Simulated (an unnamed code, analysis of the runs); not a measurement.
# Scatterers in a linear Nb chain, part 2 of 2

Aim: how strongly do single defects scatter electrons in this chain?

unnamed code; DFT PBE, plane waves, PAW; relaxation of a chain's period (the session's first sound run).

So far, transmission at the energy nearest the Fermi level, one spin: step 4 (transmission, defect one atom moved sideways, not relaxed) 3.87.

## 6. The open system, defect one Nb replaced by Zn

This step: DFT PBE, plane waves, PAW; transmission of a junction in a chain (unnamed code).

The transmission is computed for this geometry in the same way.

The input, input.yaml:

```yaml
crystal:
  lattice:
    - [7.5, 0.0, 0.0]
    - [0.0, 7.5, 0.0]
    - [0.0, 0.0, 26.8415333975]
  atoms:
    - { symbol: Nb, position: [0.5, 0.5, 0.0] }
    - { symbol: Nb, position: [0.5, 0.5, 0.085680442] }
    - { symbol: Nb, position: [0.5, 0.5, 0.171360884] }
    - { symbol: Nb, position: [0.5, 0.5, 0.257041326] }
    - { symbol: Nb, position: [0.5, 0.5, 0.3398190931] }
    - { symbol: Nb, position: [0.5, 0.5, 0.4145194919] }
    - { symbol: Zn, position: [0.5, 0.5, 0.5] }
    - { symbol: Nb, position: [0.5, 0.5, 0.5854805081] }
    - { symbol: Nb, position: [0.5, 0.5, 0.6601809069] }
    - { symbol: Nb, position: [0.5, 0.5, 0.742958674] }
    - { symbol: Nb, position: [0.5, 0.5, 0.828639116] }
    - { symbol: Nb, position: [0.5, 0.5, 0.914319558] }
kpoints:
  mp_grid: { grid: [1, 1, 5] }
scf:
  occupations: { method: fermi_dirac, width: 0.05 }
hamiltonian:
  xc: pbe
output:
  transmission:
    e_range: [-2, 2]
    de: 0.035
    kmesh: [1, 1]
    reduced_basis: true
    leads: [[11, 0]]
  dos: { projected: true, e_range: [-4, 3] }
  write_potential: true
  write_density: true
  volumetric_format: npy
```

On the command line:

```console
dft run input.yaml --threads 4 --pin off --max-ram 8192MiB --backend cpu --events-out ev --progress --plain --runs-dir out
```

Elapsed: 48 s, on 4 threads of Arm Neoverse V1, shared host; peak memory 2.3 GiB; 2.9 min of CPU time.

Numbers from this step:

* energy at zero smearing: -53343.2710 eV
* transmission at the energy nearest the Fermi level, one spin: 1.446
* step of the lead's Hamiltonian: 24.2 meV
* conductance of the junction: 1.447 G₀

Transmission, one spin against energy, zero at the Fermi level:

energy (eV), transmission, one spin and a bar:
```
    -2.00       0.69 #######
    -1.90       0.58 #####
    -1.79       0.43 ####
    -1.69       0.26 ##
    -1.58       0.13 
    -1.48       0.11 
    -1.37       0.33 ###
    -1.23       0.48 ####
    -1.12       0.58 #####
    -1.02       0.70 #######
    -0.92       0.83 ########
    -0.81       0.95 ##########
    -0.70       1.07 ###########
    -0.60       1.16 ############
    -0.49       1.23 #############
    -0.39       1.30 ##############
    -0.28       1.35 ##############
    -0.18       1.39 ###############
    -0.07       1.43 ###############
    -0.01       1.45 ###############
     0.07       1.46 ###############
     0.17       1.49 ################
     0.28       1.52 ################
     0.38       1.56 ################
     0.48       1.61 #################
     0.59       1.67 ##################
     0.69       1.76 ###################
     0.80       1.88 ####################
     0.91       2.04 ######################
     1.01       2.25 ########################
     1.11       2.49 ###########################
     1.22       2.70 #############################
     1.29       2.75 ##############################
     1.36       2.69 #############################
     1.47       2.40 ##########################
     1.57       1.98 #####################
     1.68       1.60 #################
     1.78       1.31 ##############
     1.89       1.09 ###########
     1.99       0.91 #########
```

Open channels of the lead, one spin against energy, zero at the Fermi level:

```tsv
energy (eV)	open channels of the lead, one spin
-2.000	3
-1.895	3
-1.790	3
-1.685	3
-1.615	3
-1.510	3
-1.405	4
-1.300	4
-1.195	4
-1.090	4
-0.985	4
-0.915	4
-0.810	4
-0.705	4
-0.600	4
-0.495	4
-0.390	5
-0.285	6
-0.215	6
-0.110	6
-0.005	6
0.100	6
0.205	6
0.310	6
0.415	6
0.485	6
0.590	6
0.695	6
0.800	6
0.905	6
1.010	6
1.115	6
1.185	6
1.290	6
1.395	6
1.500	6
1.605	6
1.710	6
1.815	6
1.885	6
```

Projected DOS an atom over height of the atomic layer and energy from the Fermi level. Layers: Nb Nb Nb Nb Nb Nb Zn Nb Nb Nb Nb Nb (hydrogen named only where alone); broadened by a Gaussian of 0.15 eV, since few k-points sample the long cell.

Values in states/eV, 22 rows by 12 columns, each cell a mean:
```
0.74 1.38 1.63 0.95 0.89 0.80 0.05 0.80 0.89 0.95 1.63 1.38
2.20 1.07 1.92 1.94 0.97 1.28 0.07 1.28 0.97 1.94 1.92 1.07
2.51 1.63 1.82 2.90 0.64 1.84 0.11 1.84 0.64 2.90 1.82 1.63
2.33 2.17 1.59 3.28 0.54 2.35 0.05 2.35 0.54 3.28 1.59 2.17
2.65 1.08 1.85 2.13 0.54 2.18 0.03 2.18 0.54 2.13 1.85 1.08
1.76 2.53 2.24 2.16 1.00 2.68 0.05 2.68 1.00 2.16 2.24 2.53
2.57 4.40 2.47 3.33 2.58 3.80 0.09 3.80 2.58 3.33 2.47 4.40
2.93 2.92 2.74 3.97 3.23 3.40 0.05 3.40 3.23 3.97 2.74 2.92
1.39 0.84 1.34 1.55 1.10 1.27 0.04 1.27 1.10 1.55 1.34 0.84
2.24 0.96 1.97 1.58 0.78 1.53 0.07 1.53 0.78 1.58 1.97 0.96
1.78 1.08 1.83 1.31 0.75 1.27 0.03 1.27 0.75 1.31 1.83 1.08
1.17 1.37 1.49 1.00 0.91 0.65 0.03 0.65 0.91 1.00 1.49 1.37
0.59 1.70 2.07 0.63 1.07 1.13 0.08 1.13 1.07 0.63 2.07 1.70
0.51 1.13 1.24 0.40 1.01 1.06 0.10 1.06 1.01 0.40 1.24 1.13
1.50 1.15 0.46 0.29 0.80 0.65 0.09 0.65 0.80 0.29 0.46 1.15
2.27 1.73 0.78 0.62 1.21 0.93 0.16 0.93 1.21 0.62 0.78 1.73
0.83 0.86 1.09 1.79 2.23 1.31 0.11 1.31 2.23 1.79 1.09 0.86
1.06 1.19 1.62 2.57 3.02 1.75 0.11 1.75 3.02 2.57 1.62 1.19
0.51 0.52 0.56 0.68 0.73 0.44 0.04 0.44 0.73 0.68 0.56 0.52
0.04 0.04 0.03 0.03 0.03 0.02 0.00 0.02 0.03 0.03 0.03 0.04
0.00 0.00 0.00 0.00 0.00 0.00 0.00 0.00 0.00 0.00 0.00 0.00
0.00 0.00 0.00 0.00 0.00 0.00 0.00 0.00 0.00 0.00 0.00 0.00
```
Columns: height of the atomic layer (Å) from 0 to 24.5 (not evenly spaced); rows upwards: energy from the Fermi level (eV) from -3.98 to 1.47.

The conductance is 1.45 G₀, with 6 channels a spin open in the lead. The lead's Hamiltonian steps by 24.2 meV, which the program lets pass, though it counts in the error estimate.

## 7. Conductance and thermopower from T(E)

This step: Landauer integrals over the computed T(E), interpolated linearly between its energies (analysis of the runs above).

Conductance and thermopower are moments of T(E) over the thermal window; sliding the window along E stands for a gate that leaves T(E) rigid.

Numbers from this step:

| Property | Result |
| --- | --- |
| conductance at 300 K, interpolated from T(E) | 1.447 G₀ |
| thermopower at 300 K | -1.436 μV/K |
| Lorenz number over L0 | 0.9986 |

T(E) held rigid; rough near sharp steps of T(E). Conductance at 300 K against shift of the leads' level:

```tsv
shift of the leads' level (eV)	conductance at 300 K (G₀)
-1.6	0.159
-1.4	0.278
-1.2	0.507
-1.0	0.728
-0.8	0.963
-0.6	1.16
-0.4	1.29
-0.2	1.38
0.0	1.45
0.2	1.50
0.4	1.57
0.6	1.68
0.8	1.88
1.0	2.23
1.2	2.65
1.4	2.58
1.6	1.87
```

T(E) held rigid; rough near sharp steps of T(E). The thermopower at 300 K by shift of the leads' level:

```tsv
shift of the leads' level (eV)	thermopower at 300 K (μV/K)
-1.65	43.0
-1.55	14.4
-1.45	-56.1
-1.40	-40.2
-1.30	-19.7
-1.20	-14.8
-1.10	-13.2
-1.05	-12.6
-0.95	-11.1
-0.85	-9.39
-0.75	-7.52
-0.65	-5.84
-0.60	-5.11
-0.50	-4.00
-0.40	-3.14
-0.30	-2.42
-0.20	-2.00
-0.15	-1.83
-0.05	-1.54
0.05	-1.37
0.15	-1.33
0.20	-1.38
0.30	-1.58
0.40	-1.96
0.50	-2.52
0.60	-3.26
0.65	-3.70
0.75	-4.69
0.85	-5.76
0.95	-6.68
1.05	-6.92
1.10	-6.52
1.20	-4.09
1.30	0.779
1.40	6.97
1.45	9.82
1.55	13.7
1.65	14.7
```

The two levels move by half the bias each and T(E) is held rigid. The current from the zero-bias T(E) by bias:

```tsv
bias (V)	current from the zero-bias T(E) (μA)
0.000	0
0.100	11.2
0.200	22.4
0.300	33.6
0.400	44.8
0.500	55.9
0.600	67.1
0.700	78.2
0.800	89.3
0.900	100
1.000	111
1.100	122
1.200	133
1.300	144
1.400	155
1.500	166
1.600	177
1.700	188
1.800	200
1.900	211
2.000	222
```

By hand, Mott's formula: S = −(π²k²T/3e) d ln T/dE, and π²k²T/3e = 7.33 μV/K × eV at 300 K. The computed T is 1.43 at -0.075 eV and 1.46 at +0.065 eV, so d ln T/dE ≈ 0.196 per eV and S ≈ -1.44 μV/K, against -1.44 from the integrals.

The thermopower is -1.44 μV/K. The Lorenz ratio is 1.00, where the Wiedemann-Franz law gives 1. Moving the level by up to 0.1 eV either way gives -1.7 to -1.3 μV/K.

## 8. Relaxing the junction, defect one Nb replaced by Li

This step: DFT PBE, plane waves, PAW; relaxation of a junction in a chain, ends held (unnamed code).

System of this step: linear Nb chain, one Nb replaced by Li. The cell holds 12 atoms: 11 Nb and 1 Li. Its edges and angles: a = 7.500 Å, b = 7.500 Å, c = 26.950 Å, α = 90.0°, β = 90.0°, γ = 90.0°. Regions: held atoms, 7 atoms (7 Nb); free atoms, 5 atoms (4 Nb and 1 Li). Vacuum lies along a and b. The structure's axis is c.

The input, input.yaml:

```yaml
crystal:
  lattice:
    - [7.5, 0.0, 0.0]
    - [0.0, 7.5, 0.0]
    - [0.0, 0.0, 26.9495333975]
  atoms:
    - { symbol: Nb, position: [0.5, 0.5, 0.0] }
    - { symbol: Nb, position: [0.5, 0.5, 0.085337079] }
    - { symbol: Nb, position: [0.5, 0.5, 0.170674157] }
    - { symbol: Nb, position: [0.5, 0.5, 0.256011236] }
    - { symbol: Nb, position: [0.5, 0.5, 0.341348314] }
    - { symbol: Nb, position: [0.5, 0.5, 0.426685393] }
    - { symbol: Li, position: [0.5, 0.5, 0.5] }
    - { symbol: Nb, position: [0.5, 0.5, 0.573314607] }
    - { symbol: Nb, position: [0.5, 0.5, 0.658651686] }
    - { symbol: Nb, position: [0.5, 0.5, 0.743988764] }
    - { symbol: Nb, position: [0.5, 0.5, 0.829325843] }
    - { symbol: Nb, position: [0.5, 0.5, 0.914662921] }
kpoints:
  mp_grid: { grid: [1, 1, 3] }
scf:
  occupations: { method: fermi_dirac, width: 0.05 }
hamiltonian:
  xc: pbe
relax:
  constraints: [{ sites: [0, 1, 2, 3, 9, 10, 11] }]
  f_tol: 0.03
  max_steps: 40
```

Run time: 31 s. Hardware: 4 threads; peak memory 1.7 GiB.

Step by step:

```tsv
step	energy less that of the first step (eV)	largest force component (eV/Å)
1	0.0000	5.2844
2	-1.3627	3.2095
3	-0.4085	9.3276
4	-1.7304	0.8716
5	-1.7526	0.0519
6	-1.7527	0.0049
```

Relaxation step 3 was tried and not accepted.

The run keeps the 16 symmetry operations that it works with, so distortions that break them were not tested.

The atoms that moved most (Å):

```tsv
atom	dx	dy	dz	length
Nb8	0.000	0.000	0.260	0.260
Nb6	0.000	0.000	-0.260	0.260
Nb9	0.000	0.000	-0.013	0.013
Nb5	0.000	0.000	0.013	0.013
```

The relaxed structure:

```cif
data_structure
_symmetry_space_group_name_H-M 'P 1'
_symmetry_Int_Tables_number 1
_cell_length_a 7.5000
_cell_length_b 7.5000
_cell_length_c 26.9495
_cell_angle_alpha 90.000
_cell_angle_beta 90.000
_cell_angle_gamma 90.000
_cell_volume 1515.91
loop_
_atom_site_label
_atom_site_type_symbol
_atom_site_fract_x
_atom_site_fract_y
_atom_site_fract_z
_atom_site_occupancy
Nb1 Nb 0.50000 0.50000 0.00000 1
Nb2 Nb 0.50000 0.50000 0.08534 1
Nb3 Nb 0.50000 0.50000 0.17067 1
Nb4 Nb 0.50000 0.50000 0.25601 1
Nb5 Nb 0.50000 0.50000 0.34184 1
Nb6 Nb 0.50000 0.50000 0.41704 1
Li7 Li 0.50000 0.50000 0.50000 1
Nb8 Nb 0.50000 0.50000 0.58296 1
Nb9 Nb 0.50000 0.50000 0.65816 1
Nb10 Nb 0.50000 0.50000 0.74399 1
Nb11 Nb 0.50000 0.50000 0.82933 1
Nb12 Nb 0.50000 0.50000 0.91466 1
```

Numbers from this step:

```
energy at zero smearing : -50229.1619 eV
```

The largest force component on a free atom ends at 0.005 eV/Å, under the limit of 0.03. Li ends nearest to Nb at 2.24 Å and Nb at 2.24 Å.

## 9. Transmission, defect one Nb replaced by Li

This step: DFT PBE, plane waves, PAW; transmission of a junction in a chain (unnamed code).

The input, input.yaml:

```yaml
crystal:
  lattice:
    - [7.5, 0.0, 0.0]
    - [0.0, 7.5, 0.0]
    - [0.0, 0.0, 26.9495333975]
  atoms:
    - { symbol: Nb, position: [0.5, 0.5, 0.0] }
    - { symbol: Nb, position: [0.5, 0.5, 0.085337079] }
    - { symbol: Nb, position: [0.5, 0.5, 0.170674157] }
    - { symbol: Nb, position: [0.5, 0.5, 0.256011236] }
    - { symbol: Nb, position: [0.5, 0.5, 0.3418399156] }
    - { symbol: Nb, position: [0.5, 0.5, 0.4170383117] }
    - { symbol: Li, position: [0.5, 0.5, 0.5] }
    - { symbol: Nb, position: [0.5, 0.5, 0.5829616883] }
    - { symbol: Nb, position: [0.5, 0.5, 0.6581600844] }
    - { symbol: Nb, position: [0.5, 0.5, 0.743988764] }
    - { symbol: Nb, position: [0.5, 0.5, 0.829325843] }
    - { symbol: Nb, position: [0.5, 0.5, 0.914662921] }
kpoints:
  mp_grid: { grid: [1, 1, 5] }
scf:
  occupations: { method: fermi_dirac, width: 0.05 }
hamiltonian:
  xc: pbe
output:
  transmission:
    e_range: [-2, 2]
    de: 0.035
    kmesh: [1, 1]
    reduced_basis: true
    leads: [[11, 0]]
  dos: { projected: true, e_range: [-4, 3] }
  write_potential: true
  write_density: true
  volumetric_format: npy
```

Run time: 56 s. Hardware: 4 threads; peak memory 2.2 GiB.

This step gave:

| Quantity | Value |
| --- | --- |
| energy at zero smearing | -50229.1652 eV |
| transmission at the energy nearest the Fermi level, one spin | 1.065 |
| step of the lead's Hamiltonian | 48.9 meV |
| conductance of the junction | 1.064 G₀ |

Table of transmission, one spin by energy, zero at the Fermi level:

```tsv
energy (eV)	transmission, one spin
-2.000	0.0441
-1.895	0.0447
-1.790	0.0464
-1.685	0.0490
-1.615	0.0510
-1.510	0.0481
-1.405	0.462
-1.300	0.524
-1.195	0.640
-1.090	0.755
-0.985	0.843
-0.915	0.884
-0.810	0.927
-0.705	0.957
-0.600	0.979
-0.495	0.998
-0.390	1.03
-0.285	1.05
-0.215	1.06
-0.110	1.06
-0.005	1.06
0.100	1.06
0.205	1.04
0.310	1.03
0.415	1.01
0.485	0.996
0.590	0.983
0.695	0.977
0.800	0.986
0.905	1.01
1.010	1.07
1.115	1.17
1.185	1.27
1.290	1.48
1.395	1.81
1.500	2.22
1.605	2.52
1.640	2.54
1.710	2.46
1.815	2.12
1.885	1.87
```

The open channels of the lead, one spin by energy, zero at the Fermi level:

```tsv
energy (eV)	open channels of the lead, one spin
-2.00	3
-1.90	3
-1.79	3
-1.69	3
-1.58	3
-1.48	3
-1.37	4
-1.23	4
-1.12	4
-1.02	4
-0.92	4
-0.81	4
-0.70	4
-0.60	4
-0.49	4
-0.39	5
-0.28	6
-0.18	6
-0.07	6
-0.01	6
0.07	6
0.17	6
0.28	6
0.38	6
0.48	6
0.59	6
0.69	6
0.80	6
0.91	6
1.01	6
1.11	6
1.22	6
1.36	6
1.47	6
1.57	6
1.68	6
1.78	6
1.89	6
1.99	6
```

Projected DOS an atom over height of the atomic layer and energy from the Fermi level. Layers: Nb Nb Nb Nb Nb Nb Li Nb Nb Nb Nb Nb (hydrogen named only where alone); broadened by a Gaussian of 0.15 eV, since few k-points sample the long cell.

Values in states/eV, 22 rows by 12 columns, each cell a mean:
```
0.65 1.13 1.32 0.65 1.07 1.09 0.11 1.09 1.07 0.65 1.32 1.13
2.20 0.98 1.89 1.88 0.77 1.22 0.23 1.22 0.77 1.88 1.89 0.98
2.73 1.57 1.87 3.09 0.46 1.74 0.15 1.74 0.46 3.09 1.87 1.57
2.55 2.18 1.68 3.55 0.45 2.36 0.06 2.36 0.45 3.55 1.68 2.18
2.37 1.10 1.70 2.10 0.52 2.11 0.13 2.11 0.52 2.10 1.70 1.10
1.86 2.66 2.30 2.34 1.51 3.02 0.36 3.02 1.51 2.34 2.30 2.66
2.58 4.53 2.34 4.10 3.03 4.02 0.38 4.02 3.03 4.10 2.34 4.53
2.67 2.78 2.75 3.45 2.52 2.67 0.16 2.67 2.52 3.45 2.75 2.78
1.35 0.82 1.32 1.23 0.67 1.16 0.54 1.16 0.67 1.23 1.32 0.82
2.18 1.00 2.18 1.50 0.73 1.76 0.62 1.76 0.73 1.50 2.18 1.00
1.96 1.16 1.79 1.32 1.04 1.63 0.52 1.63 1.04 1.32 1.79 1.16
1.06 1.22 1.34 1.08 1.23 1.08 0.38 1.08 1.23 1.08 1.34 1.22
0.67 1.70 2.00 0.63 1.36 1.47 0.13 1.47 1.36 0.63 2.00 1.70
0.83 1.13 0.96 0.33 1.21 1.22 0.05 1.22 1.21 0.33 0.96 1.13
1.75 1.17 0.28 0.32 1.24 0.99 0.01 0.99 1.24 0.32 0.28 1.17
1.50 1.24 1.01 1.49 2.22 1.49 0.02 1.49 2.22 1.49 1.01 1.24
1.09 1.34 1.99 2.77 2.98 1.76 0.02 1.76 2.98 2.77 1.99 1.34
1.08 1.08 1.12 1.14 1.01 0.57 0.01 0.57 1.01 1.14 1.12 1.08
0.52 0.48 0.41 0.30 0.18 0.10 0.01 0.10 0.18 0.30 0.41 0.48
0.04 0.04 0.03 0.02 0.01 0.01 0.00 0.01 0.01 0.02 0.03 0.04
0.00 0.00 0.00 0.00 0.00 0.00 0.00 0.00 0.00 0.00 0.00 0.00
0.00 0.00 0.00 0.00 0.00 0.00 0.00 0.00 0.00 0.00 0.00 0.00
```
Columns: height of the atomic layer (Å) from 0 to 24.6 (not evenly spaced); rows upwards: energy from the Fermi level (eV) from -3.98 to 1.47.

The conductance is 1.06 G₀, with 6 channels a spin open in the lead. The lead's Hamiltonian steps by 48.9 meV, which the program calls too much for a lead.

## 10. Landauer integrals

This step: Landauer integrals over the computed T(E), interpolated linearly between its energies (analysis of the runs above).

Numbers from this step:

| Quantity | Value |
| --- | --- |
| conductance at 300 K, interpolated from T(E) | 1.064 G₀ |
| thermopower at 300 K | 0.3013 μV/K |
| Lorenz number over L0 | 0.9966 |

T(E) held rigid; rough near sharp steps of T(E). Conductance at 300 K against shift of the leads' level:

shift of the leads' level (eV), conductance at 300 K (G₀) and a bar:
```
    -1.65       0.05 
    -1.55       0.06 
    -1.40       0.43 #####
    -1.30       0.53 ######
    -1.20       0.63 #######
    -1.10       0.74 ########
    -0.95       0.86 ##########
    -0.85       0.91 ###########
    -0.75       0.94 ###########
    -0.65       0.97 ###########
    -0.50       1.00 ############
    -0.40       1.02 ############
    -0.30       1.05 ############
    -0.15       1.06 ############
    -0.05       1.06 ############
     0.05       1.06 ############
     0.15       1.05 ############
     0.30       1.03 ############
     0.40       1.01 ############
     0.50       0.99 ############
     0.65       0.98 ###########
     0.75       0.98 ###########
     0.85       1.00 ############
     0.95       1.04 ############
     1.10       1.16 ##############
     1.20       1.30 ###############
     1.30       1.52 ##################
     1.40       1.84 ######################
     1.55       2.37 ############################
     1.65       2.50 ##############################
```

T(E) held rigid; rough near sharp steps of T(E). Thermopower at 300 K against shift of the leads' level:

```tsv
shift of the leads' level (eV)	thermopower at 300 K (μV/K)
-1.65	-6.90
-1.55	-72.8
-1.40	-30.0
-1.30	-13.1
-1.20	-12.8
-1.10	-9.77
-0.95	-5.09
-0.85	-3.22
-0.75	-2.19
-0.65	-1.65
-0.50	-1.40
-0.40	-2.21
-0.30	-1.02
-0.15	-0.477
-0.05	-0.0169
0.05	0.574
0.15	0.905
0.30	1.16
0.40	1.21
0.50	1.05
0.65	0.268
0.75	-0.672
0.85	-1.98
0.95	-3.71
1.10	-7.22
1.20	-10.1
1.30	-12.9
1.40	-14.1
1.55	-8.18
1.65	0.766
```

The two levels move by half the bias each and T(E) is held rigid. Current from the zero-bias T(E) against bias:

```tsv
bias (V)	current from the zero-bias T(E) (μA)
0.000	0
0.100	8.24
0.200	16.5
0.300	24.6
0.400	32.8
0.500	40.9
0.600	49.0
0.700	57.0
0.800	64.9
0.900	72.7
1.000	80.5
1.100	88.2
1.200	95.8
1.300	103
1.400	111
1.500	118
1.600	126
1.700	133
1.800	141
1.900	148
2.000	155
```

The thermopower is 0.301 μV/K. The Lorenz ratio is 1.00, where the Wiedemann-Franz law gives 1. Moving the level by up to 0.1 eV either way gives -0.30 to 0.77 μV/K.

## 11. Outcome

| Item | Value |
| --- | --- |
| conductance of the perfect wire | 6.00 G₀ |
| conductance, one atom moved sideways, not relaxed | 4.10 G₀ |
| conductance, one Nb replaced by Zn | 1.45 G₀ |
| thermopower, one Nb replaced by Zn | -1.44 μV/K |
| conductance, one Nb replaced by Li | 1.06 G₀ |
| thermopower, one Nb replaced by Li | 0.301 μV/K |

The lowest conductance comes with one Nb replaced by Li (1.06 G₀) and the highest with one atom moved sideways, not relaxed (4.10 G₀). With one atom moved sideways, not relaxed, 72 % of the conductance of that run's own lead (5.72 G₀) is left. A plain interpolation of the computed T(E) gives 4.31 G₀ for that run; the program's 4.10 G₀ comes from its own average, which also places band edges between the computed energies. With one Nb replaced by Zn, 24 % of the conductance of that run's own lead (6.00 G₀) is left, so it blocks most of the current. With one Nb replaced by Li, 18 % of the conductance of that run's own lead (6.00 G₀) is left, so it blocks most of the current. Transport is coherent and elastic here: the atoms are frozen, so scattering by vibrations plays no part. The free region is short: held atoms still bear up to 4.0 eV/Å after a relaxation. In 1 run the program finds the step of the lead's Hamiltonian too large, so longer leads may change the transmission. A junction with open d shells ran without spin, and none was tried there; atoms at the junction may want a moment. A cell with an odd number of electrons ran without spin; a level of the scatterer near the Fermi level could split if spin were allowed. The lead's cell of one atom keeps the chain straight and evenly spaced; a zigzag or dimerised form may lie lower.

[Logs are printed without paths, hosts, clocks, repeated set-up lines and the standing remarks that a program may print on its own settings, such as how far it seeks lower states.]

[Hosts, paths, dates, database ids (printed as entryN), source tags and the programs' standing remarks are cut or masked in the printed files.]
